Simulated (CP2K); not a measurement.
# Near-edge X-ray absorption of furfural by TDDFT

Aim: the absorption lines of gas-phase furfural (O K edge), atom by atom, and how they depend on functional, basis and the core-level correction.

Main program and level: CP2K 2026.2; linear-response TDDFT with core-valence separation, all-electron GAPW.

### Step 1. Set-up

Bond lengths: O1–C2 1.229 Å, C2–C3 1.437 Å, C3–C4 1.381 Å, C4–C5 1.416 Å, C5–C6 1.375 Å, C3–O7 1.367 Å, C6–O7 1.358 Å, C2–H8 1.103 Å, C4–H9 1.082 Å, C5–H10 1.081 Å, C6–H11 1.082 Å. Angles: O1–C2–C3 125.1°, O1–C2–H8 120.0°, C3–C2–H8 114.9°, C2–C3–C4 131.8°, C2–C3–O7 118.5°, C4–C3–O7 109.7°, C3–C4–C5 106.6°, C3–C4–H9 125.6°, C5–C4–H9 127.9°, C4–C5–C6 106.1°, C4–C5–H10 127.6°, C6–C5–H10 126.2°, C5–C6–O7 110.5°, C5–C6–H11 133.8°.

### Step 2. Geometry

The start structure is a rough guess, built from the bonding pattern.

File run.inp:

```
&GLOBAL
  PROJECT mol
  RUN_TYPE GEO_OPT
  PRINT_LEVEL LOW
  PREFERRED_DIAG_LIBRARY SCALAPACK
&END GLOBAL
&MOTION
  &GEO_OPT
    OPTIMIZER BFGS
    MAX_ITER 60
    MAX_FORCE 6.0E-4
    MAX_DR 6.0E-3
    RMS_DR 3.0E-3
  &END GEO_OPT
&END MOTION
&FORCE_EVAL
  &DFT
    BASIS_SET_FILE_NAME BASIS_MOLOPT_UZH
    POTENTIAL_FILE_NAME POTENTIAL_UZH
    CHARGE 0
    &MGRID
      CUTOFF 320
      REL_CUTOFF 40
    &END MGRID
    &SCF
      EPS_SCF 1.0E-6
      MAX_SCF 60
    &END SCF
    &XC
      &XC_FUNCTIONAL PBE
      &END XC_FUNCTIONAL
    &END XC
  &END DFT
  &SUBSYS
    &CELL
      ABC 13 13 13
      PERIODIC XYZ
    &END CELL
    &TOPOLOGY
      &CENTER_COORDINATES
      &END CENTER_COORDINATES
    &END TOPOLOGY
    &COORD
      O    -2.736900    0.962900    0.316800
      C    -2.048900   -0.033800    0.108800
      C    -0.613900   -0.043900    0.026900
      C     0.321600    0.964600    0.146000
      C     1.590200    0.360700   -0.027600
      C     1.351000   -0.976300   -0.241600
      O     0.017300   -1.232800   -0.210600
      H    -2.529800   -1.016900   -0.031500
      H     0.102600    2.007000    0.335600
      H     2.558900    0.839900   -0.000200
      H     1.987900   -1.831500   -0.422700
    &END COORD
    &KIND O
      BASIS_SET TZV2P-MOLOPT-PBE-GTH-q6
      POTENTIAL GTH-PBE-q6
    &END KIND
    &KIND C
      BASIS_SET TZV2P-MOLOPT-PBE-GTH-q4
      POTENTIAL GTH-PBE-q4
    &END KIND
    &KIND H
      BASIS_SET TZV2P-MOLOPT-PBE-GTH-q1
      POTENTIAL GTH-PBE-q1
    &END KIND
  &END SUBSYS
&END FORCE_EVAL
```

The run is started by

```bash
OMP_NUM_THREADS=4 cp2k.psmp -i run.inp -o run.out
```

Numbers of over 12 decimals in the logs are rounded to 6 here.

Log:

```text
 [... set-up and first SCF ...]
    20 DIIS/Diag.  0.84E-06    1.0     0.00000082       -62.8205118018 -7.89E-13
  *** SCF run converged in    20 steps ***
  Electronic density on regular grids:        -35.9999999868        0.0000000132
  Core density on regular grids:               35.9999999978       -0.0000000022
  Total charge density on r-space grids:        0.0000000111
  Total charge density g-space grids:           0.0000000111
  Overlap energy of the core charge distribution:               2.60858e-06
[...]
Total charge density on r-space grids:        0.0000001108
  Total charge density g-space grids:           0.0000001108
  Overlap energy of the core charge distribution:               2.42742e-06
  Self energy of the core charge distribution:               -155.367131
  Core Hamiltonian energy:                                     46.397504
  Hartree energy:                                              63.204069
  Exchange-correlation energy:                                -17.056368
  Total energy:                                               -62.821924
 ENERGY| Total FORCE_EVAL ( QS ) energy [hartree]            -62.821924
```

Elapsed: 4 min, on 4 threads of Arm Neoverse V1, shared host; peak memory 1.3 GiB.

The optimisation converged. Bond lengths (Å): O1–C2 1.231, C2–C3 1.452, C3–C4 1.379, C3–O7 1.389, C4–C5 1.420, C5–C6 1.374, C6–O7 1.361, C–H 1.084 to 1.115.

### Step 3. O K edge, PBEh(45%), aug-cc-pVDZ

One atom of each bonding pattern is excited: O1 (bonded to C) and O7 (bonded to 2 C).

File run.inp:

```
&GLOBAL
  PROJECT mol
  RUN_TYPE ENERGY
  PRINT_LEVEL LOW
  PREFERRED_DIAG_LIBRARY SCALAPACK
&END GLOBAL
&FORCE_EVAL
  &DFT
    BASIS_SET_FILE_NAME EMSL_BASIS_SETS
    POTENTIAL_FILE_NAME POTENTIAL
    AUTO_BASIS RI_XAS MEDIUM
    CHARGE 0
    &MGRID
      CUTOFF 300
      REL_CUTOFF 50
      NGRIDS 5
    &END MGRID
    &QS
      METHOD GAPW
    &END QS
    &POISSON
      PERIODIC NONE
      PSOLVER WAVELET
    &END POISSON
    &SCF
      SCF_GUESS ATOMIC
      EPS_SCF 1.0E-07
      MAX_SCF 60
    &END SCF
    &XC
      &XC_FUNCTIONAL
        &HYB_GGA_XC_PBEH
          _BETA 0.45
        &END HYB_GGA_XC_PBEH
      &END XC_FUNCTIONAL
      &HF
        FRACTION 0.45
        &MEMORY
          MAX_MEMORY 6000
        &END MEMORY
      &END HF
    &END XC
    &XAS_TDP
      &DONOR_STATES
        DEFINE_EXCITED BY_INDEX
        ATOM_LIST 1 7
        STATE_TYPES 1s 1s
        N_SEARCH 7
        LOCALIZE
      &END DONOR_STATES
      TAMM_DANCOFF T
      N_EXCITED 30
      GRID O 150 200
      &KERNEL
        RI_REGION 3
        &XC_FUNCTIONAL
          &HYB_GGA_XC_PBEH
            _BETA 0.45
          &END HYB_GGA_XC_PBEH
        &END XC_FUNCTIONAL
        &EXACT_EXCHANGE
          FRACTION 0.45
        &END EXACT_EXCHANGE
      &END KERNEL
    &END XAS_TDP
    &LOCALIZE
    &END LOCALIZE
  &END DFT
  &SUBSYS
    &CELL
      ABC 14 14 14
      PERIODIC NONE
    &END CELL
    &TOPOLOGY
      &CENTER_COORDINATES
      &END CENTER_COORDINATES
    &END TOPOLOGY
    &COORD
      O    -2.729524    1.028709    0.328053
      C    -2.067643    0.013069    0.115117
      C    -0.617900   -0.002215    0.035226
      C     0.356520    0.966616    0.151214
      C     1.605967    0.316891   -0.032646
      C     1.322352   -1.010153   -0.248793
      O    -0.020147   -1.230753   -0.213798
      H    -2.551023   -0.981224   -0.033377
      H     0.169980    2.016847    0.344915
      H     2.593217    0.764594   -0.009918
      H     1.938203   -1.882382   -0.435994
    &END COORD
    &KIND O
      BASIS_SET aug-cc-pVDZ
      POTENTIAL ALL
    &END KIND
    &KIND C
      BASIS_SET aug-cc-pVDZ
      POTENTIAL ALL
    &END KIND
    &KIND H
      BASIS_SET aug-cc-pVDZ
      POTENTIAL ALL
    &END KIND
  &END SUBSYS
&END FORCE_EVAL
```

Log:

```text
[banner, memory and clock lines left out]
 [... set-up lines ...]
 [... banner ...]
 TOTAL NUMBERS AND MAXIMUM NUMBERS
  Total number of            - Atomic kinds:                                   3
                             - Atoms:                                         11
                             - Shell sets:                                    76
                             - Shells:                                        83
                             - Primitive Cartesian functions:                147
                             - Cartesian basis functions:                    211
                             - Spherical basis functions:                    197
  Maximum angular momentum of the orbital basis functions:                     2
 SCF PARAMETERS         Density guess:                                    ATOMIC
                        max_scf:                                              60
                        max_scf_history:                                       0
                        max_diis:                                              4
                        eps_scf:                                        1.00E-07
                        eps_scf_history:                                0.00E+00
                        eps_diis:                                       1.00E-01
                        eps_eigval:                                     1.00E-05
                        level_shift [a.u.]:                             0.000000
                        Mixing method:                           DIRECT_P_MIXING
                        No outer SCF
 Extrapolation method: initial_guess
 Number of electrons:                                                         50
 Number of occupied orbitals:                                                 25
 Number of molecular orbitals:                                                25
 Number of orbital functions:                                                197
 Number of independent orbital functions:                                    197
 SCF WAVEFUNCTION OPTIMIZATION
  Step     Update method      Time    Convergence         Total energy    Change
     1 P_Mix/Diag. 0.40E+00   10.7     1.34816519      -345.0457924006 -3.45E+02
     2 P_Mix/Diag. 0.40E+00    2.6     0.90090830      -343.9937283577  1.05E+00
     3 P_Mix/Diag. 0.40E+00    2.6     0.52512992      -343.5142015446  4.80E-01
     4 P_Mix/Diag. 0.40E+00    2.6     0.31925474      -343.2832414038  2.31E-01
     5 P_Mix/Diag. 0.40E+00    2.6     0.19210862      -343.1657724523  1.17E-01
     6 P_Mix/Diag. 0.40E+00    2.6     0.11531931      -343.1031465153  6.26E-02
     7 P_Mix/Diag. 0.40E+00    2.6     0.06871487      -343.0685058376  3.46E-02
     8 DIIS/Diag.  0.19E-02    2.6     0.04523488      -343.0488244763  1.97E-02
     9 DIIS/Diag.  0.43E-03    2.6     0.00098340      -343.0210026978  2.78E-02
    10 DIIS/Diag.  0.76E-03    2.6     0.00184723      -343.0210011145  1.58E-06
    11 DIIS/Diag.  0.17E-03    2.7     0.00047371      -343.0210034811 -2.37E-06
    12 DIIS/Diag.  0.28E-04    2.5     0.00002948      -343.0210035830 -1.02E-07
    13 DIIS/Diag.  0.18E-04    2.6     0.00001299      -343.0210035841 -1.08E-09
    14 DIIS/Diag.  0.13E-04    2.6     0.00000825      -343.0210035842 -1.56E-10
    15 DIIS/Diag.  0.20E-05    2.6     0.00000284      -343.0210035843 -7.40E-11
    16 DIIS/Diag.  0.39E-06    2.6     0.00000063      -343.0210035843 -9.78E-12
    17 DIIS/Diag.  0.61E-06    2.6     0.00000032      -343.0210035843 -3.41E-13
    18 DIIS/Diag.  0.17E-06    2.6     0.00000012      -343.0210035843 -4.55E-13
    19 DIIS/Diag.  0.19E-06    2.7     0.00000013      -343.0210035843  3.41E-13
    20 DIIS/Diag.  0.80E-07    2.6     0.00000006      -343.0210035843  5.68E-14
  *** SCF run converged in    20 steps ***
  Electronic density on regular grids:        -37.0038299071       12.9961700929
  Core density on regular grids:               50.0000000000       -0.0000000000
  Hard and soft densities (Lebedev):         -256.1594949107     -243.1633242218
  Total Rho_soft + Rho1_hard - Rho1_soft      -50.0000005960
  Total charge density (r-space):              -0.0000005960
  Total Rho_soft + Rho0_soft (g-space):        -0.0000006806
  Overlap energy of the core charge distribution:               9.46272e-06
  Self energy of the core charge distribution:               -297.025869
  Core Hamiltonian energy:                                    -47.940556
  Hartree energy:                                             104.138546
  Exchange-correlation energy:                                -10.449190
  Hartree-Fock Exchange energy:                               -19.665022
  GAPW| Exc from hard and soft atomic rho1:                   -15.229532
  GAPW| local Eh = 1 center integrals:                        -56.849389
  Total energy:                                              -343.021004
  !===========================================================================!
  !                              XAS TDP                                      !
  !    Starting TDDFPT driven X-rays absorption spectroscopy calculations     !
  !===========================================================================!
  # Create and initialize the XAS_TDP environment
 LOCALIZE| The spread relative to a set of orbitals is computed
 LOCALIZE| Orbitals to be localized: Those with index between          1 and        7
 LOCALIZE| Spread defined by the Berry phase operator
 LOCALIZE| Optimal unitary transformation generated by Jacobi algorithm
  XAS_TDP| Reference calculation: Restricted Closed-Shell Kohn-Sham
  XAS_TDP| Tamm-Dancoff Approximation (TDA): On
  XAS_TDP| Transition Dipole Representation: VELOCITY
  XAS_TDP| EPS_PGF_XAS: 1.0E-05 (= EPS_PGF_ORB)
  XAS_TDP| EPS_FILTER: 1.0E-10
  XAS_TDP| Radial Grid(s) Info: Kind,  na,  nr
                                   O, 150, 200
  XAS_TDP| RI Region's Radius:  3.00 Ang
  XAS_TDP| XC Kernel Functional(s) used for the kernel:
 [... set-up lines ...]
  XAS_TDP| Exact Exchange Kernel: Yes
  EXACT_EXCHANGE| Scale: 0.450
  EXACT_EXCHANGE| Potential : Coulomb
  EXACT_EXCHANGE| EPS_SCREENING: 1.0E-08
  XAS_TDP| Overlap matrix occupation:  1.00
  # Localizing core orbitals for better identification
    Spread Functional     sum_in -w_i ln(|z_in|^2)    sum_in w_i(1-|z_in|^2)
                          sum_in w_i(1-|z_in|^2)/n
    Initial Spread (Berry) :                 0.6336110092        0.6330292032
                                             0.0904327433
    Localization by iterative Jacobi rotation
    Localization  for spin   1 converged in      2 iterations
    Spread Functional     sum_in -w_i ln(|z_in|^2)    sum_in w_i(1-|z_in|^2)
                          sum_in w_i(1-|z_in|^2)/n
    Total Spread (Berry) :                   0.5991579592        0.5986490164
                                             0.0855212881
  # Diagonalize localized MOs wrt the KS matrix in the subspace of each excited
    atom for better donor state identification.
  # Assign the relevant subset of the    7  lowest energy MOs to excited atoms
                    Associated    Associated        Distance to   MO spread (Ang^2)
  Spin  MO index    atom index     atom kind    MO center (Ang)   -w_i ln(|z_ij|^2)
     1         1             7             O          1.152E-04           1.498E-02
     1         2             1             O          1.296E-04           1.498E-02
  # Integrating the xc kernel on the atomic grids ...
      Excited atom, natoms in RI_REGION:
                 1                    4
                 7                    8
  # Computing the RI 3-center Coulomb integrals ...
  # Computing the RI 3-center Exchange integrals for batch    1(/   1) of 2 atoms of kind: O
  # Start of calculations for donor state of type 1s for atom   1 of kind O
    The following localized MO(s) have been associated with the donor state(s)
    based on the overlap with the components of a minimal STO basis:
                                             Spin   MO index     overlap(sum)
                                                1          2          0.99593
    The next best overlap for spin 1 is 0.00000 for MO with index    1
    Mulliken population analysis retricted to the associated MO(s) yields:
                                                  Spin  MO index     charge
                                                     1         2      0.996
    Calculations done:
    First singlet XAS excitation energy (eV):                526.043667
  # Start of calculations for donor state of type 1s for atom   7 of kind O
    The following localized MO(s) have been associated with the donor state(s)
    based on the overlap with the components of a minimal STO basis:
                                             Spin   MO index     overlap(sum)
                                                1          1          0.99538
    The next best overlap for spin 1 is 0.00000 for MO with index    1
    Mulliken population analysis retricted to the associated MO(s) yields:
                                                  Spin  MO index     charge
                                                     1         1      0.995
    Calculations done:
    First singlet XAS excitation energy (eV):                530.072769
  !===========================================================================!
  !     End of TDDFPT driven X-rays absorption spectroscopy calculations      !
  !===========================================================================!
 ENERGY| Total FORCE_EVAL ( QS ) energy [hartree]           -343.021004
```

Wall time 68 s (4 threads); peak memory 2.5 GiB.

197 basis functions. The leading line of an atom is its first one with 35 % of the strongest within 2.5 eV of its lowest line over the strength cut. The first lines with a strength over 0.0015, states within 0.01 eV together:

| atom | energy (eV) | states | strength, one atom |
| --- | --- | --- | --- |
| O1 (bonded to C) | 526.04 | 1 | 0.0414 |
|  | 532.04 | 1 | 0.0019 |
|  | 534.02 | 1 | 0.0074 |
|  | 534.15 | 1 | 0.0039 |
|  | 534.54 | 1 | 0.0024 |
|  | 534.80 | 1 | 0.0047 |
|  | 535.12 | 1 | 0.0019 |
| O7 (bonded to 2 C) | 530.07 | 1 | 0.0246 |
|  | 533.52 | 1 | 0.0031 |
|  | 534.42 | 1 | 0.0080 |
|  | 534.52 | 1 | 0.0174 |
|  | 534.95 | 1 | 0.0113 |
|  | 535.20 | 1 | 0.0267 |
|  | 536.43 | 1 | 0.0109 |

On this uncorrected scale the thresholds (GW2X ionisation energy less its shift, from the run below) lie at O1 533.1 and O7 535.7 eV; lines above them are discretised continuum.

Broadened with Gaussians of full width 0.5 eV, alike atoms added (oscillator strength per eV; rows of zeros left out):

```csv
E (eV),sum,O1,O7
525.50,0.003,0.003,0.000
525.75,0.030,0.030,0.000
526.00,0.076,0.076,0.000
526.25,0.049,0.049,0.000
526.50,0.008,0.008,0.000
529.50,0.001,0.000,0.001
529.75,0.015,0.000,0.015
530.00,0.043,0.000,0.043
530.25,0.033,0.000,0.033
530.50,0.006,0.000,0.006
531.50,0.001,0.001,0.000
531.75,0.002,0.002,0.000
532.00,0.004,0.004,0.000
532.25,0.003,0.003,0.000
532.50,0.002,0.002,0.000
532.75,0.004,0.004,0.000
533.00,0.005,0.004,0.000
533.25,0.005,0.002,0.003
533.50,0.010,0.004,0.006
533.75,0.014,0.010,0.004
534.00,0.026,0.021,0.005
534.25,0.044,0.018,0.026
534.50,0.063,0.013,0.049
534.75,0.056,0.014,0.042
535.00,0.067,0.012,0.056
535.25,0.067,0.009,0.058
535.50,0.034,0.011,0.023
535.75,0.018,0.013,0.006
536.00,0.010,0.006,0.004
536.25,0.018,0.003,0.015
536.50,0.032,0.010,0.022
536.75,0.026,0.014,0.012
537.00,0.016,0.010,0.006
537.25,0.010,0.006,0.004
537.50,0.008,0.005,0.003
```

### Step 4. GW2X correction, O K edge

Changed: GW2X switched on. The orbitals of the earlier run with this functional and basis are copied in, so most of the SCF is skipped.

Changes to run.inp since step 3:

```diff
@@ -25,3 +25,3 @@
     &SCF
-      SCF_GUESS ATOMIC
+      SCF_GUESS RESTART
       EPS_SCF 1.0E-07
@@ -64,2 +64,4 @@
       &END KERNEL
+      &GW2X
+      &END GW2X
     &END XAS_TDP
```

Log:

```text
 [... SCF ...]
 Total energy:                                              -343.021004
 [...]
  # Start of calculations for donor state of type 1s for atom   1 of kind O
    The following localized MO(s) have been associated with the donor state(s)
    based on the overlap with the components of a minimal STO basis:
                                             Spin   MO index     overlap(sum)
                                                1          2          0.99593
    The next best overlap for spin 1 is 0.00000 for MO with index    1
    Mulliken population analysis retricted to the associated MO(s) yields:
                                                  Spin  MO index     charge
                                                     1         2      0.996
    - GW2X correction for donor MO with spin  1 and MO index    2:
                             iteration                convergence (eV)
                                     1                       15.572326
                                     2                        6.084716
                                     3                        0.262719
                                     4                        0.000366
      Final GW2X shift for this donor MO (eV):   4.601440
    Calculations done:
    First singlet XAS excitation energy (eV):                530.645108
    Ionization potentials for XPS (GW2X):                    537.653700
  # Start of calculations for donor state of type 1s for atom   7 of kind O
    The following localized MO(s) have been associated with the donor state(s)
    based on the overlap with the components of a minimal STO basis:
                                             Spin   MO index     overlap(sum)
                                                1          1          0.99538
    The next best overlap for spin 1 is 0.00000 for MO with index    1
    Mulliken population analysis retricted to the associated MO(s) yields:
                                                  Spin  MO index     charge
                                                     1         1      0.995
    - GW2X correction for donor MO with spin  1 and MO index    1:
                             iteration                convergence (eV)
                                     1                       16.785312
                                     2                        5.160917
                                     3                        0.158389
                                     4                        0.000120
      Final GW2X shift for this donor MO (eV):   4.405768
    Calculations done:
    First singlet XAS excitation energy (eV):                534.478535
    Ionization potentials for XPS (GW2X):                    540.078616
  !===========================================================================!
  !     End of TDDFPT driven X-rays absorption spectroscopy calculations      !
  !===========================================================================!
 ENERGY| Total FORCE_EVAL ( QS ) energy [hartree]           -341.377309
```

Run time: 20 s. Hardware: 4 threads; peak memory 2.6 GiB; 58 s of CPU time.

The closing ENERGY line (-341.377 Ha) differs from the SCF total energy (-343.021 Ha); it is printed after the GW2X step and isn't used here.

Against PBEh(45%) in aug-cc-pVDZ, the leading lines move by +4.60 eV (O1, to 530.64) and +4.41 eV (O7, to 534.48).

```
atom  GW2X shift (eV)  core ionisation energy (eV)  leading line (eV)  term value (eV)
  O1             4.60                       537.65             530.64             7.01
  O7             4.41                       540.08             534.48             5.60
```

(Continued in part 2 of 2.)

[Banner, clock and machine lines of the logs are left out without a mark of their own.]

[Logs are printed without paths, hosts, clocks, repeated set-up lines and the standing remarks that a program may print on its own settings, such as how far it seeks lower states.]

[Hosts, paths, dates, database ids (printed as entryN), source tags and the programs' standing remarks are cut or masked in the printed files.]
